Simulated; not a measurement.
# Scatterers in a linear Sb chain, part 5 of 6

Wanted: T(E), conductance and thermopower of the chain with each of a few defects.

DFT PBE, plane waves, PAW; relaxation of a chain's period (the session's first sound run).

So far, conductance of the junction (G₀): step 5 (the open system, 14 atoms, spin collinear, defect OH placed at the side, bridge …) 5.8e-5; step 8 (transmission, 12 atoms, spin collinear, defect one Sb replaced by Mn) 1.10.

## Step 10: Relaxing the junction, 14 atoms, spin none, defect HH set into the chain

This step: DFT PBE, plane waves, PAW; relaxation of a junction in a chain, ends held.

System of this step: linear Sb chain, HH set into the chain. The cell holds 14 atoms: 12 Sb and 2 H. Its edges and angles: a = 7.500 Å, b = 7.500 Å, c = 34.326 Å, α = 90.0°, β = 90.0°, γ = 90.0°. Regions: held atoms, 7 atoms (7 Sb); free atoms, 7 atoms (5 Sb and 2 H). Vacuum lies along a and b. The structure's axis is c.

7 atoms at the defect are free to relax, while 7 stay where the perfect chain has them, so that the ends still repeat as a lead.

File input.yaml:

```yaml
crystal:
  lattice:
    - [7.5, 0.0, 0.0]
    - [0.0, 7.5, 0.0]
    - [0.0, 0.0, 34.3256313635]
  atoms:
    - { symbol: Sb, position: [0.5, 0.5, 0.0] }
    - { symbol: Sb, position: [0.5, 0.5, 0.079704849] }
    - { symbol: Sb, position: [0.5, 0.5, 0.159409699] }
    - { symbol: Sb, position: [0.5, 0.5, 0.239114548] }
    - { symbol: Sb, position: [0.5, 0.5, 0.318819398] }
    - { symbol: Sb, position: [0.5, 0.5, 0.398524247] }
    - { symbol: Sb, position: [0.5, 0.5, 0.478229097] }
    - { symbol: Sb, position: [0.5, 0.5, 0.601475753] }
    - { symbol: Sb, position: [0.5, 0.5, 0.681180602] }
    - { symbol: Sb, position: [0.5, 0.5, 0.760885452] }
    - { symbol: Sb, position: [0.5, 0.5, 0.840590301] }
    - { symbol: Sb, position: [0.5, 0.5, 0.920295151] }
    - { symbol: H, position: [0.5, 0.5, 0.525278486] }
    - { symbol: H, position: [0.5, 0.5, 0.550041323] }
kpoints:
  mp_grid: { grid: [1, 1, 2] }
scf:
  occupations: { method: fermi_dirac, width: 0.05 }
hamiltonian:
  xc: pbe
relax:
  constraints: [{ sites: [0, 1, 2, 3, 9, 10, 11] }]
  f_tol: 0.03
  max_steps: 40
```

Started as:

```bash
$ dft run input.yaml --threads 4 --pin off --max-ram 8192MiB --backend cpu --events-out ev --progress --plain --runs-dir out
```

Numbers of over 12 decimals in the logs are rounded to 6 here.

The log of the run:

```text
[...]
Crystal: 14 atoms, lattice volume = 1930.817 Å³
Basis set: ecut = 420 eV, 37715 PW (Γ), exchange–correlation on 108×108×480 points (8 copies of the dense FFT grid, shifted against one another)
Bands: 110, of which v1, the nominal top of the filled ones, is band 91 counted from 1 (90 counted from 0)
Symmetry: 8 space group operations
[...]
k-points: 2
[...]
SCF iter   1: F=—  HF=-77829.002917 eV  |F-HF|=—  |Δ(HF+E_count)|=         —  Δρ=2.85e-3  dr2=9.04e-1  ethr=1.77e-3  ⟨swp⟩=6.5  Hψ=855  notcnv=0  defer=5
[...]
SCF iter   7: F=-77828.921511 eV  HF=-77828.921513 eV  |F-HF|=2.20e-6  |Δ(HF+E_count)|=   2.02e-6  Δρ=6.51e-6  dr2=3.17e-6  ethr=1.24e-8  ⟨swp⟩=5.0  Hψ=687  notcnv=0
SCF 1 converged in 7 iterations: F = -77828.921511 eV  dr2 = 3.17e-6
[...]
relax step   1: F+E_penalty+E_count = -77828.92151083 eV  Δ(F+E_penalty+E_count) = +0.000e0 eV  max|allowed force component| = 5.036e0 eV/Å  Δτ_max = 0.0000 Å  (7 SCF iters, dr2 threshold 2.25e-5 eV, accepted)
[...]
SCF iter   6: F=-77829.830280 eV  HF=-77829.830338 eV  |F-HF|=5.76e-5  |Δ(HF+E_count)|=   8.03e-6  Δρ=2.41e-5  dr2=6.89e-5  ethr=5.49e-8  ⟨swp⟩=4.0  Hψ=823  notcnv=0
SCF 2 converged in 6 iterations: F = -77829.830280 eV  dr2 = 6.89e-5
relax step   2: F+E_penalty+E_count = -77829.83028036 eV  Δ(F+E_penalty+E_count) = -9.088e-1 eV  max|allowed force component| = 1.566e0 eV/Å  Δτ_max = 0.1948 Å  (6 SCF iters, dr2 threshold 1.00e-4 eV, accepted)
[...]
SCF iter   6: F=-77830.083887 eV  HF=-77830.083953 eV  |F-HF|=6.65e-5  |Δ(HF+E_count)|=   3.22e-5  Δρ=2.64e-5  dr2=8.11e-5  ethr=5.49e-8  ⟨swp⟩=4.0  Hψ=716  notcnv=0
SCF 3 converged in 6 iterations: F = -77830.083887 eV  dr2 = 8.11e-5
relax step   3: F+E_penalty+E_count = -77830.08388674 eV  Δ(F+E_penalty+E_count) = -2.536e-1 eV  max|allowed force component| = 1.311e0 eV/Å  Δτ_max = 0.1942 Å  (6 SCF iters, dr2 threshold 1.00e-4 eV, accepted)
[...]
relax step   4: F+E_penalty+E_count = -77830.15697725 eV  Δ(F+E_penalty+E_count) = -7.309e-2 eV  max|allowed force component| = 4.066e-1 eV/Å  Δτ_max = 0.0638 Å  (5 SCF iters, dr2 threshold 1.00e-4 eV, accepted)
[...]
relax step   5: F+E_penalty+E_count = -77830.17182566 eV  Δ(F+E_penalty+E_count) = -1.485e-2 eV  max|allowed force component| = 9.418e-2 eV/Å  Δτ_max = 0.0270 Å  (5 SCF iters, dr2 threshold 1.59e-5 eV, accepted)
SCF iter   1: F=—  HF=-77830.173158 eV  |F-HF|=—  |Δ(HF+E_count)|=         —  Δρ=1.43e-4  dr2=9.78e-4  ethr=1.87e-5  ⟨swp⟩=3.0  Hψ=378  notcnv=0  defer=14
[...]
SCF iter   6: F=-77830.172785 eV  HF=-77830.172785 eV  |F-HF|=2.18e-8  |Δ(HF+E_count)|=   1.31e-9  Δρ=9.59e-7  dr2=4.19e-8  ethr=5.49e-11  ⟨swp⟩=5.0  Hψ=842  notcnv=0
SCF 6 converged in 6 iterations: F = -77830.172785 eV  dr2 = 4.19e-8
relax step   6: F+E_penalty+E_count = -77830.17278507 eV  Δ(F+E_penalty+E_count) = -9.594e-4 eV  max|allowed force component| = 1.347e-2 eV/Å  Δτ_max = 0.0088 Å  (6 SCF iters, accepted)
SCF converged after 6 iterations
Free energy (F): -77830.172785 eV
[...]
Internal energy: -77830.076636 eV  (E = F + TS)
E sigma→0 (E₀):  -77830.124711 eV
Entropy (-TS):   -0.096149 eV (-6.868 meV/atom)
Fermi energy:    -2.038341 eV
[...]
--- Forces (eV/Å), atoms counted from 1 ---
  atom   1  Sb     0.00000000     0.00000000     0.15570883
  atom   2  Sb     0.00000000     0.00000000    -0.12754286
  atom   3  Sb    -0.00000000     0.00000000     0.23427498
  atom   4  Sb    -0.00000000     0.00000000    -1.29376614
  atom   5  Sb     0.00000000     0.00000000     0.01347114
  atom   6  Sb     0.00000000     0.00000000    -0.00812187
  atom   7  Sb     0.00000000     0.00000000    -0.00570537
  atom   8  Sb    -0.00000000     0.00000000     0.01151182
  atom   9  Sb    -0.00000000     0.00000000     0.00474076
  atom  10  Sb     0.00000000     0.00000000     0.76264135
  atom  11  Sb     0.00000000     0.00000000     0.67124779
  atom  12  Sb     0.00000000     0.00000000    -0.41597440
  atom  13  H      0.00000000     0.00000000    -0.01300949
  atom  14  H      0.00000000     0.00000000     0.01051015
  max |Σ_I F_I| component: 1.33e-5 eV/Å
--- Relaxed structure (6 steps of the walk, 6 accepted, 0 SCFs on fresh bases) ---
  F+E_penalty+E_count = -77830.17278507 eV   max|allowed force component| = 1.347e-2 eV/Å
  atoms:
    - { symbol: Sb, position: [0.5, 0.5, 0.0] }
    - { symbol: Sb, position: [0.5, 0.5, 0.079704849] }
    - { symbol: Sb, position: [0.5, 0.5, 0.159409699] }
    - { symbol: Sb, position: [0.5, 0.5, 0.239114548] }
    - { symbol: Sb, position: [0.5, 0.5, 0.315485] }
    - { symbol: Sb, position: [0.5, 0.5, 0.392695] }
    - { symbol: Sb, position: [0.5, 0.5, 0.465779] }
    - { symbol: Sb, position: [0.5, 0.5, 0.611355] }
    - { symbol: Sb, position: [0.5, 0.5, 0.684487] }
    - { symbol: Sb, position: [0.5, 0.5, 0.760885452] }
    - { symbol: Sb, position: [0.5, 0.5, 0.840590] }
    - { symbol: Sb, position: [0.5, 0.5, 0.920295151] }
    - { symbol: H, position: [0.5, 0.5, 0.527369] }
    - { symbol: H, position: [0.5, 0.5, 0.549932] }
```

The job ended after 36 s (4 threads of Arm Neoverse V1, shared host; peak memory 2.4 GiB).

Step by step:

| step | energy less that of the first step (eV) | largest force component (eV/Å) |
| --- | --- | --- |
| 1 | 0.0000 | 5.0360 |
| 2 | -0.9088 | 1.5656 |
| 3 | -1.1624 | 1.3109 |
| 4 | -1.2355 | 0.4066 |
| 5 | -1.2503 | 0.0942 |
| 6 | -1.2513 | 0.0135 |

Forces are held to the 8 operations that the run works with; a distortion that breaks them can't arise in this run.

The atoms that moved most (Å):

| atom | dx | dy | dz | length |
| --- | --- | --- | --- | --- |
| Sb7 | 0.000 | 0.000 | -0.427 | 0.427 |
| Sb8 | 0.000 | 0.000 | 0.339 | 0.339 |
| Sb6 | 0.000 | 0.000 | -0.200 | 0.200 |
| Sb5 | 0.000 | 0.000 | -0.114 | 0.114 |
| Sb9 | 0.000 | 0.000 | 0.114 | 0.114 |
| H13 | 0.000 | 0.000 | 0.072 | 0.072 |

This step gave:

```
energy at zero smearing : -77830.1247 eV
```

The largest force component on a free atom ends at 0.013 eV/Å, under the limit of 0.03. The first H ends nearest to H at 0.77 Å.

## Step 11: Transmission between the leads, 14 atoms, spin none, defect HH set into the chain

This step: DFT PBE, plane waves, PAW; transmission of a junction in a chain.

The transmission is computed for this geometry, without spin, unlike the transmission run before.

File input.yaml:

```yaml
crystal:
  lattice:
    - [7.5, 0.0, 0.0]
    - [0.0, 7.5, 0.0]
    - [0.0, 0.0, 34.3256313635]
  atoms:
    - { symbol: Sb, position: [0.5, 0.5, 0.0] }
    - { symbol: Sb, position: [0.5, 0.5, 0.079704849] }
    - { symbol: Sb, position: [0.5, 0.5, 0.159409699] }
    - { symbol: Sb, position: [0.5, 0.5, 0.239114548] }
    - { symbol: Sb, position: [0.5, 0.5, 0.3154850436] }
    - { symbol: Sb, position: [0.5, 0.5, 0.3926945088] }
    - { symbol: Sb, position: [0.5, 0.5, 0.4657789466] }
    - { symbol: Sb, position: [0.5, 0.5, 0.6113554158] }
    - { symbol: Sb, position: [0.5, 0.5, 0.6844873721] }
    - { symbol: Sb, position: [0.5, 0.5, 0.760885452] }
    - { symbol: Sb, position: [0.5, 0.5, 0.840590301] }
    - { symbol: Sb, position: [0.5, 0.5, 0.920295151] }
    - { symbol: H, position: [0.5, 0.5, 0.5273694671] }
    - { symbol: H, position: [0.5, 0.5, 0.549931777] }
kpoints:
  mp_grid: { grid: [1, 1, 4] }
scf:
  occupations: { method: fermi_dirac, width: 0.05 }
hamiltonian:
  xc: pbe
output:
  transmission:
    e_range: [-2, 2]
    de: 0.035
    kmesh: [1, 1]
    reduced_basis: true
    leads: [[11, 0]]
  dos: { projected: true, e_range: [-4, 3] }
  write_potential: true
  write_density: true
  volumetric_format: npy
```

The log of the run:

```text
[...]
Crystal: 14 atoms, lattice volume = 1930.817 Å³
Basis set: ecut = 420 eV, 37715 PW (Γ)
Bands: 110, of which v1, the nominal top of the filled ones, is band 91 counted from 1 (90 counted from 0)
Symmetry: 8 space group operations
[...]
k-points: 3 of 4 (time reversal used)
[...]
SCF iter   1: F=—  HF=-77830.363128 eV  |F-HF|=—  |Δ(HF+E_count)|=         —  Δρ=3.42e-3  dr2=1.38e0  ethr=1.77e-3  ⟨swp⟩=6.7  Hψ=1287  notcnv=0  defer=6
[...]
SCF iter   9: F=-77830.192549 eV  HF=-77830.192549 eV  |F-HF|=5.63e-9  |Δ(HF+E_count)|=   2.09e-8  Δρ=6.59e-7  dr2=1.58e-8  ethr=5.49e-11  ⟨swp⟩=13.7  Hψ=1256  notcnv=0
SCF 1 converged in 9 iterations: F = -77830.192549 eV  dr2 = 1.58e-8
[...]
transmission: 43 of 258 steps passed
transmission: 86 of 258 steps passed
[...]
transmission: 258 of 258 steps passed
[...]
SCF converged after 9 iterations
Free energy (F): -77830.192549 eV
[...]
Internal energy: -77830.121664 eV  (E = F + TS)
E sigma→0 (E₀):  -77830.157106 eV
Entropy (-TS):   -0.070885 eV (-5.063 meV/atom)
Fermi energy:    -2.025233 eV
[...]
--- Band table (eV) ---
  k-point 0: bands = [... 87 lower, -2.5875, -2.5875, -2.1781, -2.1781, -1.7206, -1.7206, -1.4698, -1.2652, ... 15 higher]
  k-point 1: bands = [... 87 lower, -2.5980, -2.5980, -2.1606, -2.1606, -1.7441, -1.7441, -1.7423, -1.2395, ... 15 higher]
  k-point 2: bands = [... 87 lower, -2.6082, -2.6082, -2.1423, -2.1423, -2.0209, -1.7675, -1.7675, -1.2135, ... 15 higher]
--- Transmission ---
  basis      : 497 plane waves across, 43 finite elements along
  points     : 1, standing for a mesh of 1 x 1
[...]
filled         : 10.0 meV over the level at which it is neutral
    channels       : 3.000000e0 a spin
[...]
junction   : crystal 0 to crystal 0, 0.67 to 32.26 Å
    transmission   : 4.814980e-1 a spin
    error estimate : 7.103190e-5 a spin from the reduction of the transverse basis, at the most 6.168795e-4 at 1.990000 eV
    conductance    : 6.6271e13 S/m² at 300 K (6.6268e13 on every other energy)
[...]
resistance     : 1.2670e-2 Ω µm² beyond half of each lead's own
```

The job ended after 50 s (4 threads; peak memory 2.6 GiB).

Numbers from this step:

* energy at zero smearing: -77830.1571 eV
* transmission at the energy nearest the Fermi level, one spin: 0.4815
* step of the lead's Hamiltonian: 95.3 meV
* conductance of the junction: 0.4811 G₀

Transmission, one spin against energy, zero at the Fermi level:

| energy (eV) | transmission, one spin |
| --- | --- |
| -2.000 | 0.463 |
| -1.895 | 0.453 |
| -1.790 | 0.445 |
| -1.685 | 0.440 |
| -1.615 | 0.439 |
| -1.510 | 0.439 |
| -1.405 | 0.441 |
| -1.300 | 0.443 |
| -1.195 | 0.445 |
| -1.090 | 0.446 |
| -0.985 | 0.447 |
| -0.915 | 0.449 |
| -0.810 | 0.451 |
| -0.705 | 0.453 |
| -0.600 | 0.455 |
| -0.495 | 0.458 |
| -0.390 | 0.461 |
| -0.285 | 0.467 |
| -0.215 | 0.471 |
| -0.110 | 0.477 |
| -0.005 | 0.481 |
| 0.030 | 0.482 |
| 0.100 | 0.481 |
| 0.205 | 0.476 |
| 0.310 | 0.467 |
| 0.415 | 0.458 |
| 0.485 | 0.453 |
| 0.590 | 0.446 |
| 0.695 | 0.440 |
| 0.800 | 0.437 |
| 0.905 | 0.435 |
| 1.010 | 0.435 |
| 1.115 | 0.436 |
| 1.185 | 0.437 |
| 1.290 | 0.441 |
| 1.395 | 0.446 |
| 1.500 | 0.453 |
| 1.605 | 0.464 |
| 1.710 | 0.482 |
| 1.815 | 0.519 |
| 1.885 | 0.575 |

Table of open channels of the lead, one spin by energy, zero at the Fermi level:

energy (eV), open channels of the lead, one spin and a bar from the least value:
```
   -2.000       1.00 
   -1.895       1.00 
   -1.790       1.00 
   -1.685       1.00 
   -1.615       3.00 ##############################
   -1.510       3.00 ##############################
   -1.405       3.00 ##############################
   -1.300       3.00 ##############################
   -1.195       3.00 ##############################
   -1.090       3.00 ##############################
   -0.985       3.00 ##############################
   -0.915       3.00 ##############################
   -0.810       3.00 ##############################
   -0.705       3.00 ##############################
   -0.600       3.00 ##############################
   -0.495       3.00 ##############################
   -0.390       3.00 ##############################
   -0.285       3.00 ##############################
   -0.215       3.00 ##############################
   -0.110       3.00 ##############################
   -0.005       3.00 ##############################
    0.100       3.00 ##############################
    0.205       3.00 ##############################
    0.310       3.00 ##############################
    0.415       3.00 ##############################
    0.485       3.00 ##############################
    0.590       3.00 ##############################
    0.695       3.00 ##############################
    0.800       3.00 ##############################
    0.905       3.00 ##############################
    1.010       3.00 ##############################
    1.115       3.00 ##############################
    1.185       3.00 ##############################
    1.290       3.00 ##############################
    1.395       3.00 ##############################
    1.500       3.00 ##############################
    1.605       3.00 ##############################
    1.710       3.00 ##############################
    1.815       3.00 ##############################
    1.885       3.00 ##############################
```

Projected DOS an atom over height of the atomic layer and energy from the Fermi level. Layers: Sb Sb Sb Sb Sb Sb Sb H H Sb Sb Sb Sb Sb (hydrogen named only where alone); broadened by a Gaussian of 0.15 eV, since few k-points sample the long cell.

Values in states/eV, 22 rows by 14 columns, each cell a mean:
```
1.59 1.42 0.65 0.26 0.96 1.22 0.89 0.05 0.04 1.03 1.34 0.95 0.24 0.89
0.93 0.85 0.54 0.16 0.46 0.77 0.60 0.02 0.02 0.64 0.79 0.43 0.18 0.66
0.29 0.44 1.51 0.60 0.06 0.93 1.03 0.00 0.00 0.85 0.71 0.05 0.80 1.42
0.40 0.51 1.11 0.72 0.16 0.77 0.99 0.01 0.02 0.83 0.59 0.14 0.86 1.05
1.17 1.18 0.33 1.52 0.64 0.68 1.53 0.05 0.05 1.35 0.54 0.63 1.57 0.33
1.08 1.11 0.53 1.26 0.89 0.52 1.49 0.04 0.05 1.45 0.42 0.98 1.27 0.55
0.74 0.80 1.10 0.53 1.31 0.16 1.31 0.01 0.01 1.56 0.12 1.61 0.48 1.13
0.74 0.53 1.12 0.20 1.00 0.06 0.81 0.00 0.00 1.01 0.06 1.22 0.35 0.92
1.25 0.87 1.68 0.36 1.33 0.19 1.06 0.03 0.03 1.28 0.21 1.56 0.77 1.28
1.22 1.72 0.75 1.37 1.03 0.52 1.18 0.05 0.06 1.13 0.53 0.92 2.00 0.81
1.27 1.50 1.17 2.25 0.75 0.90 1.40 0.03 0.04 1.05 0.72 0.53 2.42 1.54
1.98 1.71 2.01 1.93 0.30 1.22 1.20 0.01 0.01 0.88 1.23 0.38 1.54 2.27
2.07 2.07 1.53 1.26 1.32 2.34 1.21 0.02 0.02 1.72 3.77 2.07 1.29 1.54
0.65 0.67 0.73 1.54 2.65 3.56 1.58 0.05 0.04 1.34 2.84 1.79 0.88 0.59
0.34 0.35 0.31 0.48 0.77 0.99 0.57 0.05 0.05 0.38 0.44 0.36 0.22 0.25
0.16 0.16 0.11 0.08 0.11 0.12 0.14 0.02 0.02 0.14 0.11 0.11 0.08 0.11
0.04 0.04 0.05 0.06 0.06 0.05 0.06 0.02 0.02 0.07 0.05 0.07 0.07 0.05
0.13 0.12 0.17 0.22 0.22 0.18 0.22 0.06 0.05 0.24 0.19 0.25 0.25 0.19
0.17 0.15 0.19 0.25 0.26 0.23 0.29 0.06 0.05 0.34 0.26 0.33 0.31 0.23
0.12 0.11 0.13 0.15 0.16 0.14 0.18 0.03 0.03 0.20 0.15 0.19 0.18 0.15
0.30 0.31 0.31 0.27 0.25 0.18 0.24 0.04 0.05 0.18 0.14 0.18 0.23 0.27
0.47 0.49 0.49 0.44 0.40 0.30 0.40 0.04 0.06 0.32 0.24 0.32 0.39 0.43
```
Columns: height of the atomic layer (Å) from 0 to 31.6 (not evenly spaced); rows upwards: energy from the Fermi level (eV) from -3.98 to 1.47.

The conductance is 0.481 G₀, with 3 channels a spin open in the lead. The lead's Hamiltonian steps by 95.3 meV, which the program calls too much for a lead.

(Part 5 of 6 ends here.)

[Logs are printed without paths, hosts, clocks, repeated set-up lines and the standing remarks that a program may print on its own settings, such as how far it seeks lower states.]

[Hosts, paths, dates, database ids (printed as entryN), source tags and the programs' standing remarks are cut or masked in the printed files.]
